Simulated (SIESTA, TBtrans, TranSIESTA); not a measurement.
# Green-function transport: 2 layers of Ca in Na(100), on the host's in-plane sites, part 3 of 4

Aim: the current through 2 layers of Ca in Na(100), on the host's in-plane sites as the bias grows, with the potential solved under bias. The current runs along the third cell vector; the first and last atoms are layers of the leads.

SIESTA 5.4.2, TranSIESTA 5.4.2 and TBtrans 5.4.2; PBE, numerical atomic orbitals (DZP), PseudoDojo norm-conserving files converted to PSML; Green functions with half-infinite leads (the session's first sound run).

So far, transmission at the Fermi level: step 4 (transmission at zero bias, case first run) 1.19. Also open channels of the lead: step 4 1.23.

## Step 5: The open system under bias

This step: PBE, numerical atomic orbitals (DZP), PseudoDojo norm-conserving files converted to PSML; open system by non-equilibrium Green functions (TranSIESTA 5.4.2).

The lower lead's level is set to +0.05 eV and the upper one's to -0.05 eV. The run starts from the density of the voltage before, since a large jump in bias often fails to converge.

The input, DEV.fdf:

```
SystemLabel DEV
NumberOfAtoms 14
NumberOfSpecies 2
%block ChemicalSpeciesLabel
  1 11 Na
  2 20 Ca
%endblock ChemicalSpeciesLabel
LatticeConstant 1.0 Ang
%block LatticeVectors
  4.200000 0.000000 0.000000
  0.000000 4.200000 0.000000
  0.000000 0.000000 29.967478
%endblock LatticeVectors
AtomicCoordinatesFormat Ang
%block AtomicCoordinatesAndAtomicSpecies
  0.000000 0.000000 1.050000 1
  2.100000 2.100000 3.150000 1
  0.000000 0.000000 5.250000 1
  2.100000 2.100000 7.350000 1
  0.000000 0.000000 9.450000 1
  2.100000 2.100000 11.550000 1
  0.000000 0.000000 13.791869 2
  2.100000 2.100000 16.175608 2
  0.000000 0.000000 18.417478 1
  2.100000 2.100000 20.517478 1
  0.000000 0.000000 22.617478 1
  2.100000 2.100000 24.717478 1
  0.000000 0.000000 26.817478 1
  2.100000 2.100000 28.917478 1
%endblock AtomicCoordinatesAndAtomicSpecies
XC.Functional GGA
XC.Authors PBE
PAO.BasisSize DZP
PAO.EnergyShift 0.01 Ry
PAO.SplitNorm 0.15
Mesh.Cutoff 300 Ry
ElectronicTemperature 300 K
Spin non-polarized
MaxSCFIterations 120
SCF.MustConverge true
SCF.DM.Tolerance 0.002
SCF.H.Tolerance 0.03 eV
TS.SCF.DM.Tolerance 0.0001
TS.SCF.H.Tolerance 3.675e-04 Ry
SCF.Mixer.Method Pulay
SCF.Mixer.Weight 0.05
SCF.Mixer.History 4
WriteMullikenPop 1
%block kgrid.MonkhorstPack
  6 0 0 0.0
  0 6 0 0.0
  0 0 2 0.0
%endblock kgrid.MonkhorstPack
%block TS.Elecs
  Left
  Right
%endblock TS.Elecs
%block TS.Elec.Left
  HS ELEC.TSHS
  DM-init bulk
  chemical-potential Left
  semi-inf-direction -A3
  electrode-position 1
  bulk true
  Eta 0.0001 eV
  Out-of-core true
  tbt.Out-of-core false
%endblock TS.Elec.Left
%block TS.Elec.Right
  HS ELEC.TSHS
  DM-init bulk
  chemical-potential Right
  semi-inf-direction +A3
  electrode-position end -1
  bulk true
  Eta 0.0001 eV
  Out-of-core true
  tbt.Out-of-core false
%endblock TS.Elec.Right
%block TS.ChemPots
  Left
  Right
%endblock TS.ChemPots
%block TS.ChemPot.Left
  mu V/2
  contour.eq
    begin
      C-Left
      T-Left
    end
%endblock TS.ChemPot.Left
%block TS.Contour.C-Left
  part circle
  from -80.0 eV + V/2 to -10 kT + V/2
  points 40
  method g-legendre
%endblock TS.Contour.C-Left
%block TS.Contour.T-Left
  part tail
  from prev to inf
  points 10
  method g-fermi
%endblock TS.Contour.T-Left
%block TS.ChemPot.Right
  mu -V/2
  contour.eq
    begin
      C-Right
      T-Right
    end
%endblock TS.ChemPot.Right
%block TS.Contour.C-Right
  part circle
  from -80.0 eV - V/2 to -10 kT - V/2
  points 40
  method g-legendre
%endblock TS.Contour.C-Right
%block TS.Contour.T-Right
  part tail
  from prev to inf
  points 10
  method g-fermi
%endblock TS.Contour.T-Right
TS.Elecs.Neglect.Principal true
TS.Contours.Eq.Pole 2.5 eV
%block TS.Contours.nEq
  neq
%endblock TS.Contours.nEq
%block TS.Contour.nEq.neq
  part line
  from -|V|/2 - 5 kT to |V|/2 + 5 kT
  delta 0.02 eV
  method mid-rule
%endblock TS.Contour.nEq.neq
Diag.ParallelOverK true
SaveElectrostaticPotential true
DM.UseSaveDM true
SolutionMethod transiesta
TS.Voltage 0.1 eV
TS.SCF.dQ.Converge false
TS.Contours.nEq.Eta 0.005 eV
```

The run is started by

```sh
$ OMP_NUM_THREADS=1 mpirun -n 4 siesta DEV.fdf > main.scf0.1.out
```

The log of the run:

```text
[set-up: chosen lines alone; mixer, timer, moment and ruler lines and repeats of a warning are left out throughout]
                           *  WELCOME TO SIESTA  *
reinit: Reading from file DEV.fdf
reinit: System Label: DEV
Semicore shell(s) with  8 electrons included in the valence for Na
Semicore shell(s) with  8 electrons included in the valence for Ca
# WARNING: This information might be incomplete!
siesta: System type = bulk
initatomlists: Number of atoms, orbitals, and projectors:     14   126   132
redata: Spin configuration                          = none
redata: Mesh Cutoff                                 =   300.0000 Ry
redata: Max. number of SCF Iter                     =      120
Total number of electrons:   128.000000
siesta: k-grid: Number of k-points = 46
Electrode: Left has very few k-points in the semi-infinite direction, at least 20 is recommended.
ts: Voltage                                         =    0.1000 Volts
ts: Electronic temperature                          =  300.000000 K
ts: Solution method                                 =    BTD
ts:           >> Electrodes <<
ts: >> Left
ts:   Semi-infinite direction for electrode         = negative wrt. E3
ts:   Chemical shift                                =    0.050000 eV
ts:   Electronic temperature                        =  300.000000 K
ts:   Bulk H, S in electrode region                 =    T
ts: >> Right
ts:   Semi-infinite direction for electrode         = positive wrt. E3
ts:   Chemical shift                                =   -0.050000 eV
ts:   Electronic temperature                        =  300.000000 K
ts:   Bulk H, S in electrode region                 =    T
ts:            >> Residual contour <<
ts:    Number of poles                              =   16
ts:    Number of poles                              =   16
ts:          >> Equilibrium contour <<
ts:         >> non-Equilibrium contour <<
 Left principal cell is perfect!
 Right principal cell is perfect!
Attempting to read DM, EDM from TSDE file... Succeeded...
                     *  WELCOME TO TRANSIESTA  *
InitMesh: MESH = 48 x 48 x 320 = 737280
InitMesh: Mesh cutoff (required, used) =   300.000   315.139 Ry
[...]
transiesta: Charge distribution, target =    128.00000
Total charge                  [Q]  :    127.99541
Device                        [D]  :     55.71912
Left                          [E1] :    35.78120
Left                 / device [C1] :     0.24754
Right                         [E2] :    35.78120
Right                / device [C2] :     0.24754
Other                         [O]  :      0.21880
Excess charge                [dQ]  : -4.59360E-03
ts-q:         D        E1        C1        E2        C2         dQ
ts-q:    55.723    35.781     0.346    35.781    -0.090 -0.240E+00
[...]
iscf     Eharris(eV)        E_KS(eV)     FreeEng(eV)     dDmax    Ef(eV) dHmax(eV)
ts-scf:    1   -19846.272096   -19852.487765   -19852.487765  0.071598 -3.323776 10.416295
ts-q:   229.042    35.781  -345.880    35.781     0.466 -0.173E+03
ts-scf:    2  1070367.500629   291726.124054   291726.124054207.954266 -3.323776**********
ts-q:    57.035    35.781     0.443    35.781     0.491  0.175E+01
ts-scf:    3   -19775.001658   -19863.349161   -19863.349161207.699492 -3.323776 23.475724
ts-q:    56.122    35.781     0.406    35.781     0.473  0.782E+00
ts-scf:    4   -19860.457064   -19861.485961   -19861.485961  0.509194 -3.323776  8.598481
ts-q:    56.034    35.781     0.376    35.781     0.428  0.619E+00
ts-scf:    5   -19859.545819   -19860.350208   -19860.350208  0.111559 -3.323776  6.089058
ts-q:   196.522    35.781     0.248    35.781  -282.906 -0.142E+03
ts-scf:    6   709832.677032   187913.369114   187913.369114 83.443037 -3.323776**********
ts-q:   313.181    35.781    -0.439    35.781  -516.170 -0.260E+03
ts-scf:    7  1438211.890999   664429.518507   664429.518507159.141228 -3.323776**********
ts-q:    55.965    35.781     0.219    35.781     0.388  0.354E+00
ts-scf:    8   -19386.693062   -19855.022112   -19855.022112242.402875 -3.323776 10.177170
ts-q:    56.062    35.781     0.188    35.781     0.377  0.408E+00
ts-scf:    9   -19855.612860   -19855.517442   -19855.517442  0.089069 -3.323776 10.386489
ts-q:    56.031    35.781     0.233    35.781     0.398  0.444E+00
ts-scf:   10   -19857.079900   -19856.358450   -19856.358450  0.025196 -3.323776 10.288421
ts-q:    56.032    35.781     0.219    35.781     0.402  0.434E+00
ts-scf:   11   -19855.911232   -19856.131255   -19856.131255  0.010693 -3.323776 10.935745
ts-q:   258.046    35.781     0.038    35.781  -404.922 -0.203E+03
ts-scf:   12  1464728.398052   402289.373021   402289.373021165.478110 -3.323776**********
ts-q:    56.037    35.781     0.225    35.781     0.400  0.443E+00
[... 79 further cycles ...]
ts-scf:   92   -19856.258661   -19856.257696   -19856.257696  0.000026 -3.323776  0.008266
ts-q:    55.722    35.781     0.240    35.781     0.252 -0.445E-02
ts-scf:   93   -19856.261340   -19856.259512   -19856.259512  0.000119 -3.323776  0.014318
ts-q:    55.722    35.781     0.240    35.781     0.252 -0.449E-02
ts-scf:   94   -19856.252638   -19856.256080   -19856.256080  0.000108 -3.323776  0.009631
ts-q:    55.722    35.781     0.240    35.781     0.252 -0.490E-02
ts-scf:   95   -19856.218471   -19856.237295   -19856.237295  0.000508 -3.323776  0.007168
ts-q:    55.722    35.781     0.240    35.781     0.252 -0.405E-02
ts-scf:   96   -19856.271291   -19856.254254   -19856.254254  0.000337 -3.323776  0.012717
ts-q:    55.722    35.781     0.240    35.781     0.252 -0.470E-02
ts-scf:   97   -19856.219446   -19856.236881   -19856.236881  0.000427 -3.323776  0.005864
ts-q:    55.721    35.781     0.240    35.781     0.253 -0.499E-02
ts-scf:   98   -19856.225012   -19856.230958   -19856.230958  0.000568 -3.323776  0.006700
ts-q:    55.721    35.781     0.240    35.781     0.253 -0.477E-02
ts-scf:   99   -19856.238872   -19856.234911   -19856.234911  0.000099 -3.323776  0.011495
ts-q:    55.721    35.781     0.240    35.781     0.253 -0.451E-02
ts-scf:  100   -19856.251393   -19856.243136   -19856.243136  0.000268 -3.323776  0.005383
ts-q:    55.721    35.781     0.240    35.781     0.254 -0.379E-02
ts-scf:  101   -19856.253190   -19856.248131   -19856.248131  0.000535 -3.323776  0.011434
ts-q:    55.721    35.781     0.240    35.781     0.253 -0.468E-02
ts-scf:  102   -19856.233196   -19856.240708   -19856.240708  0.000327 -3.323776  0.003254
ts-q:    55.721    35.781     0.240    35.781     0.253 -0.457E-02
ts-scf:  103   -19856.244625   -19856.242661   -19856.242661  0.000055 -3.323776  0.002450
SCF Convergence by DM+H criterion
max |DM_out - DM_in|         :     0.0000551350
max |H_out - H_in|      (eV) :     0.0024500152
     Q(TS) - Q(dev)          :    -0.0045675440
SCF cycle converged after 103 iterations
[...]
siesta: E_KS(eV) =           -17023.2055
[...]
Max    0.355284    constrained
[...]
Max    0.355284    constrained
[...]
transiesta: Charge distribution, target =    128.00000
Total charge                  [Q]  :    127.99543
Device                        [D]  :     55.72127
Left                          [E1] :    35.78120
Left                 / device [C1] :     0.23995
Right                         [E2] :    35.78120
Right                / device [C2] :     0.25302
Other                         [O]  :      0.21880
Excess charge                [dQ]  : -4.56754E-03
[...]
siesta: Final energy (eV):
siesta:  Band Struct. =   -3973.987865
siesta:       Kinetic =    9790.001262
siesta:       Hartree =    7153.005615
siesta:         Edftu =       0.000000
siesta:       Eso     =       0.000000
siesta:    Ext. field =       0.000000
siesta:         Exch. =   -2486.202957
siesta:         Corr. =    -147.748554
siesta:     Bulk bias =       0.000000
siesta:   Exch.-corr. =   -2633.951512
siesta:  Ion-electron =  -24792.691485
siesta:       Ion-ion =   -6539.569427
siesta:       Ekinion =       0.000000
siesta: D3 dispersion =       0.000000
siesta:         Total =  -17023.205547
ts:         E-dN  =      -0.081811
ts:     Band Stru =   -1681.261812
ts:       Kinetic =    3733.594988
ts:      Ion-elec =  -21569.322326
ts:         Total =  -19856.242661
siesta:         Fermi =      -3.323776
siesta: Atomic forces (eV/Ang):
siesta:      1   -0.000000    0.000001   -0.067961
siesta:      2   -0.000097   -0.000095    0.018666
siesta:      3    0.000806   -0.004786   -0.003403
siesta:      4    0.000873   -0.004836   -0.012464
siesta:      5   -0.000307    0.000070    0.053046
siesta:      6    0.000085   -0.006153   -0.185732
siesta:      7    0.001859   -0.003140   -0.349626
siesta:      8   -0.001859    0.003197    0.355284
siesta:      9   -0.000102    0.006251    0.163282
siesta:     10    0.000359   -0.000270   -0.183609
siesta:     11   -0.001067    0.005505    0.164803
siesta:     12   -0.000639    0.004205    0.018022
siesta:     13    0.000088    0.000052   -0.032146
siesta:     14    0.000000   -0.000001    0.059841
siesta: ----------------------------------------
siesta:    Tot   -0.000001    0.000002   -0.001997
[...]
WARNING: BASIS_ENTHALPY and BASIS_HARRIS_ENTHALPY files are deprecated. They will be removed in future releases.
[...]
Mulliken Atomic Populations:
Atom #   charge [q] valence [e]  Species
     1     0.000000    9.000000  Na
     2    -0.000146    9.000146  Na
     3     0.000200    8.999800  Na
     4    -0.010630    9.010630  Na
     5    -0.001423    9.001423  Na
     6    -0.103661    9.103661  Na
     7     0.119874    9.880126  Ca
     8     0.119884    9.880116  Ca
     9    -0.113415    9.113415  Na
    10     0.010994    8.989006  Na
    11    -0.017495    9.017495  Na
    12     0.000650    8.999350  Na
    13    -0.000266    9.000266  Na
    14     0.000000    9.000000  Na
--------------------
 Total     0.004568
[...]
Job completed
Job completed
```

Run time: 2.7 min. Hardware: 4 MPI ranks of Arm Neoverse V1, shared host; peak memory 0.91 GiB.

Numbers from this step:

```yaml
excess_charge_of_the_open_region: -0.00457 e
```

Electrostatic, planar mean. Potential energy less that at 0 V, bias 0.1 V against z:

| z (Å) | potential energy less that at 0 V, bias 0.1 V (eV) |
| --- | --- |
| 0 | 0.0500 |
| 1 | 0.0502 |
| 2 | 0.0504 |
| 3 | 0.0506 |
| 4 | 0.0508 |
| 5 | 0.0511 |
| 6 | 0.0517 |
| 7 | 0.0544 |
| 8 | 0.0571 |
| 9 | 0.0406 |
| 10 | 0.0111 |
| 11 | -0.00540 |
| 12 | -0.00622 |
| 13 | -0.00415 |
| 14 | -0.00545 |
| 15 | -0.0116 |
| 16 | -0.0160 |
| 17 | -0.0134 |
| 18 | -0.00748 |
| 19 | -0.00635 |
| 20 | -0.0194 |
| 21 | -0.0443 |
| 22 | -0.0569 |
| 23 | -0.0534 |
| 24 | -0.0510 |
| 25 | -0.0508 |
| 26 | -0.0507 |
| 27 | -0.0507 |
| 28 | -0.0506 |
| 29 | -0.0504 |

The open region is not held to a fixed charge; it ends 0.0046 electron under neutrality, which is small. Over a third of the bias falls in the electrode layers or within 2 Å of them; a longer scattering region was not tried.

## Step 6: Transmission and current under bias

This step: PBE, numerical atomic orbitals (DZP), PseudoDojo norm-conserving files converted to PSML; open system by non-equilibrium Green functions (TBtrans 5.4.2).

The transmission is formed anew from the Hamiltonian under bias, and the current is its integral weighted by the difference of the leads' Fermi functions.

The input, TBT.fdf:

```
TS.Voltage 0.1 eV
%block TBT.k
  12 0 0 0.0
  0 12 0 0.0
  0 0 1 0.0
%endblock TBT.k
%block TBT.Contour.line
  from -1.02 eV to 1.02 eV
  delta 0.04 eV
  method mid-rule
%endblock TBT.Contour.line
TBT.T.Bulk true
TBT.DOS.Gf true
TBT.T.Eig 0
TBT.Elecs.Eta 0.0001 eV
%include DEV.fdf
```

The run is started by

```sh
$ OMP_NUM_THREADS=1 mpirun -n 4 tbtrans TBT.fdf > main.tbt0.1.out
```

The log of the run:

```text
[set-up: chosen lines alone; mixer, timer, moment and ruler lines and repeats of a warning are left out throughout]
                           *  WELCOME TO TBtrans  *
reinit: Reading from file TBT.fdf
reinit: System Label: DEV
tbt: Number of transport k-points = 74
tbt: Electronic temperature (reference)             =  300.0000 K
tbt: Voltage                                        =    0.1000 Volts
tbt:           >> Electrodes <<
tbt: >> Left
tbt:   Chemical shift                               =    0.050000 eV
tbt:   Electronic temperature                       =  300.000000 K
tbt:   Electrode self-energy imaginary Eta          =  0.1000E-03 eV
tbt: >> Right
tbt:   Chemical shift                               =   -0.050000 eV
tbt:   Electronic temperature                       =  300.000000 K
tbt:   Electrode self-energy imaginary Eta          =  0.1000E-03 eV
ts:              >> TBtrans contour <<
 Left principal cell is perfect!
 Right principal cell is perfect!
Region (6): [A]-device
  [ 5 -- 10 ]
  [ 1 -- 4 ]
  [ 5 -- 8 ]
  [ 11 -- 14 ]
  [ 7 -- 10 ]
Region (3): [TRI] device region
tbt: [memory] sum of electrode and sparse: 1.165 MB
tbt: Estimated file size of DEV.TBT.nc: 1.863 MB
[...]
Currents (ensure entire Fermi function window):
Left -> Right, V [V] / I [A]: 0.100000     V / 0.455203E-05 A
Left -> Right, V [V] / P [W]: 0.100000     V / -.224919E-06 W
```

The job ended after 7.8 s (4 MPI ranks; peak memory 0.17 GiB).

This step gave:

```
transmission at the Fermi level : 1.184
current                         : 9.10e-6 A, both spins
```

One spin; bias 0.1 V. Table of transmission by energy, zero at the mean Fermi level:

| energy (eV) | transmission |
| --- | --- |
| -1.000 | 0.821 |
| -0.920 | 0.823 |
| -0.880 | 0.829 |
| -0.800 | 0.881 |
| -0.720 | 0.938 |
| -0.640 | 0.939 |
| -0.600 | 0.939 |
| -0.520 | 0.988 |
| -0.440 | 0.992 |
| -0.360 | 0.991 |
| -0.320 | 1.00 |
| -0.240 | 1.05 |
| -0.160 | 1.09 |
| -0.120 | 1.14 |
| -0.040 | 1.18 |
| 0.000 | 1.18 |
| 0.040 | 1.18 |
| 0.120 | 1.18 |
| 0.160 | 1.17 |
| 0.240 | 1.21 |
| 0.320 | 1.20 |
| 0.360 | 1.20 |
| 0.440 | 1.23 |
| 0.520 | 1.21 |
| 0.600 | 1.21 |
| 0.640 | 1.26 |
| 0.720 | 1.17 |
| 0.800 | 1.14 |
| 0.880 | 1.01 |
| 0.920 | 0.996 |
| 1.000 | 1.01 |

The current is 9.10 μA for both spins, so I/V is 1.18 G0. TBtrans prints one spin, half of that. By hand: Landauer's sum over the window from -0.05 to 0.05 eV: T at five even points is 1.17, 1.18, 1.18, 1.18, 1.18, Simpson's rule gives a mean of 1.18, and I ≈ 77.48 µS × 1.18 × 0.1 V = 9.16 μA, with sharp Fermi edges.

[end of part 3 of 4]

[Logs are printed without paths, hosts, clocks, repeated set-up lines and the standing remarks that a program may print on its own settings, such as how far it seeks lower states.]

[Hosts, paths, dates, database ids (printed as entryN), source tags and the programs' standing remarks are cut or masked in the printed files.]

[The hand estimate by Mott's formula is printed only where it lies within 25 % of the full integral.]
